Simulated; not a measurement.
# Al(110) / 1 layer Rh(110) / Al(110): resistance against film thickness, part 3 of 3

Wanted: interface resistance and thickness dependence for Al(110) / 1 layer Rh(110) / Al(110).

unnamed code; plane-wave DFT, PBE, PAW files; ballistic transport by layer matching (Landauer), zero bias; PAW set soft_1 (the session's first sound run).

So far. Step 6 (With 9 layers, k-mesh 13×9×1, film layers 9): The conductance of the junction is 4.5e14 S/m², 3.2 % under the 4.7e14 S/m² of the last finished run, within the error estimates, leads' steps apart, of 8.1 and 9.7 %. The estimate from the leads' steps, 12 %, is larger still.

## Step 8: With 3 layers

A repeat with a changed input, to see how far the result depends on it.

This step: plane-wave DFT, PBE, PAW files; ballistic transport by layer matching (Landauer), zero bias; changed: basis.ecutrho_ratio = 4, hamiltonian.dispersion = "d4", total_charge = -1; PAW set soft_1.

System of this step: Al(110) / 3 layers Rh(110) / Al(110). The cell holds 16 atoms: 13 Al and 3 Rh. Its edges and angles: a = 2.862 Å, b = 4.048 Å, c = 22.166 Å, α = 90.0°, β = 90.0°, γ = 90.0°. It derives from Al and Rh. Regions: lead, 13 atoms (13 Al); films, 3 atoms (3 Rh). The structure is stacked along c, and the current runs across the ab planes. The cell carries charge −1.

input.yaml reads:

```yaml
crystal:
  lattice:
    - [2.862347037, 0.0, 0.0]
    - [0.0, 4.04797, 0.0]
    - [0.0, 0.0, 22.1657880079]
  atoms:
    - { symbol: Al, position: [0.0, 0.0, 0.0322833891] }
    - { symbol: Al, position: [0.5, 0.5, 0.0968501673] }
    - { symbol: Al, position: [0.0, 0.0, 0.1614169456] }
    - { symbol: Al, position: [0.5, 0.5, 0.2259837238] }
    - { symbol: Al, position: [0.0, 0.0, 0.290550502] }
    - { symbol: Al, position: [0.5, 0.5, 0.3551172802] }
    - { symbol: Rh, position: [0.0, 0.0, 0.4141726499] }
    - { symbol: Rh, position: [0.5, 0.5, 0.4677166109] }
    - { symbol: Rh, position: [0.0, 0.0, 0.5212605719] }
    - { symbol: Al, position: [0.5, 0.5, 0.5803159415] }
    - { symbol: Al, position: [0.0, 0.0, 0.6448827198] }
    - { symbol: Al, position: [0.5, 0.5, 0.709449498] }
    - { symbol: Al, position: [0.0, 0.0, 0.7740162762] }
    - { symbol: Al, position: [0.5, 0.5, 0.8385830544] }
    - { symbol: Al, position: [0.0, 0.0, 0.9031498327] }
    - { symbol: Al, position: [0.5, 0.5, 0.9677166109] }
kpoints:
  mp_grid: { grid: [13, 9, 2] }
hamiltonian:
  xc: pbe
  dispersion: d4
  pseudopotentials: { kind: paw, paw: { folder: soft_1 } }
scf:
  occupations: { method: fermi_dirac, width: 0.1 }
output:
  transmission:
    leads: [[0, 1]]
    kmesh: [26, 18]
    e_range: [-0.27, 0.27]
    de: 0.036
  write_potential: true
  write_density: true
  volumetric_format: npy
basis:
  ecutrho_ratio: 4
total_charge: -1
```

Launch:

```console
> dft run input.yaml --threads 4 --pin off --max-ram 8192MiB --backend cpu --events-out ev --progress --plain --runs-dir out
```

Numbers of over 12 decimals in the logs are rounded to 6 here.

What it wrote:

```text
[...]
Crystal: 16 atoms, lattice volume = 256.828 Å³
Basis set: ecut = 420 eV, 5035 PW (Γ)
Bands: 62, of which v1, the nominal top of the filled ones, is band 46 counted from 1 (45 counted from 0)
Symmetry: 8 space group operations
[...]
k-points: 70 of 234
[...]
SCF iter   1: F=—  HF=-26523.675408 eV  |F-HF|=—  |Δ(HF+E_count)|=         —  Δρ=4.42e-1  dr2=2.10e4  ethr=3.10e-3  ⟨swp⟩=17.6  Hψ=35718  notcnv=0  defer=22
[...]
SCF iter  14: F=-26194.869994 eV  HF=-26194.869995 eV  |F-HF|=3.37e-8  |Δ(HF+E_count)|=   1.83e-8  Δρ=2.33e-6  dr2=3.62e-8  ethr=1.10e-10  ⟨swp⟩=1.0  Hψ=8948  notcnv=0
SCF 1 converged in 14 iterations: F = -26194.869994 eV  dr2 = 3.62e-8
[...]
transmission: 434 of 4340 steps passed
transmission: 868 of 4340 steps passed
[...]
transmission: 4340 of 4340 steps passed
Second SCF, for the conductance: iteration 1, dr2 2.543e-2 eV
Second SCF, for the conductance: iteration 2, dr2 7.352e-3 eV
Second SCF, for the conductance: iteration 3, dr2 4.960e-4 eV
Second SCF, for the conductance: iteration 4, dr2 4.253e-6 eV
Second SCF, for the conductance: iteration 5, dr2 2.565e-7 eV
Second SCF, for the conductance: iteration 6, dr2 4.087e-9 eV
transmission: 434 of 4340 steps passed
transmission: 868 of 4340 steps passed
[...]
transmission: 4340 of 4340 steps passed
SCF converged after 14 iterations
Free energy (F): -26194.869994 eV
[...]
Internal energy: -26194.582668 eV  (E = F + TS)
E sigma→0 (E₀):  -26194.726331 eV
Entropy (-TS):   -0.287327 eV (-17.958 meV/atom)
Fermi energy:    10.246752 eV
[...]
--- Band table (eV; the first three rows and the last of 70) ---
  k-point 0: bands = [... 42 lower, 9.4143, 9.5307, 9.8860, 10.2039, 10.7552, 10.8809, 11.0181, 11.0463, ... 12 higher]
  k-point 1: bands = [... 42 lower, 9.5146, 9.8860, 10.0105, 10.1710, 10.1955, 10.2212, 10.7552, 11.0876, ... 12 higher]
  k-point 2: bands = [... 42 lower, 9.9669, 10.0341, 10.1666, 10.3523, 10.6522, 10.7786, 11.0362, 11.4949, ... 12 higher]
  k-point 69: bands = [... 42 lower, 8.4324, 8.6983, 8.7728, 9.0335, 9.0842, 9.4486, 9.7761, 10.1057, ... 12 higher]
--- Transmission ---
  basis      : 101 plane waves across, 31 finite elements along
  points     : 140, standing for a mesh of 26 x 18
  filling    : by a second SCF (6 iterations) under fermi_dirac of width 0.025852 eV on a mesh of 26 x 18 x 4, whose Fermi level is 10.261837 eV
[...]
filled         : 7.1 meV over the level at which it is neutral
    channels       : 2.275641e0 a spin
[...]
slowest decay  : 0.0278 /Å at (0.5000, 0.3333)
  junction   : crystal 0 to crystal 0, 0.00 to 19.30 Å
    transmission   : 6.996363e-1 a spin
[...]
resistance     : 1.4354e-3 Ω µm² beyond half of each lead's own
```

Run time: 8.5 min. Hardware: 4 threads of Intel Xeon Platinum 8488C (Sapphire Rapids), shared host; peak memory 3.9 GiB.

This step gave:

```
free energy                                                                : -26194.8700 eV
energy at zero smearing                                                    : -26194.7263 eV
Fermi energy                                                               : 10.25 eV
step of the lead's potential                                               : 10.4 meV
ballistic conductance of the lead                                          : 1.52e15 S/m²
estimated errors of the lead's conductance                                 : 0, 6.5, 0.3 % (band edges, k-mesh, distance from neutral)
lead conductance per cell                                                  : 2.276 G₀
conductance of the junction                                                : 4.78e14 S/m²
junction conductance per cell                                              : 0.7147 G₀
estimated errors of the junction's conductance                             : 0, 0, 7.2, 6.7, 0.1 % (energy step, band edges, k-mesh, leads' steps, distance from neutral)
area resistance that the stack adds (contact term taken off, spin by spin) : 1.435 fΩ m²
```

Per spin. Transmission, zone mean against energy, zero at the Fermi level:

```csv
energy (eV),"transmission, zone mean"
-0.270,0.678
-0.234,0.701
-0.198,0.690
-0.162,0.690
-0.126,0.703
-0.090,0.708
-0.054,0.718
-0.018,0.706
0.018,0.700
0.054,0.734
0.090,0.761
0.126,0.776
0.162,0.777
0.198,0.809
0.234,0.837
0.270,0.824
```

With the changed settings the conductance of the junction moves by 1.5 % from the earlier run's 4.7e14 S/m².

## Step 9: Results

| Property | Result |
| --- | --- |
| area resistance, 1 layer | 0.659 fΩ m² |
| area resistance, 3 layers | 1.44 fΩ m² |
| area resistance, 5 layers | 1.25 fΩ m² |
| area resistance, 7 layers | 1.46 fΩ m² |
| area resistance, 9 layers | 1.53 fΩ m² |

The stack adds 0.66 fΩ m² with 1 layer and 1.5 fΩ m² with 9. From 3 layers on no step exceeds the two runs' error estimates together, as expected where only the two interfaces scatter; half the mean, 0.71 fΩ m², is a rough coherent figure for one interface. Atoms sit on ideal sites and aren't relaxed. The program's error estimates for the conductances, leads' steps apart, run from 6.1 to 9.7 %. Rh(110) is stretched by 6.4 % in plane to fit Al(110).

[Logs are printed without paths, hosts, clocks, repeated set-up lines and the standing remarks that a program may print on its own settings, such as how far it seeks lower states.]

[Hosts, paths, dates, database ids (printed as entryN), source tags and the programs' standing remarks are cut or masked in the printed files.]
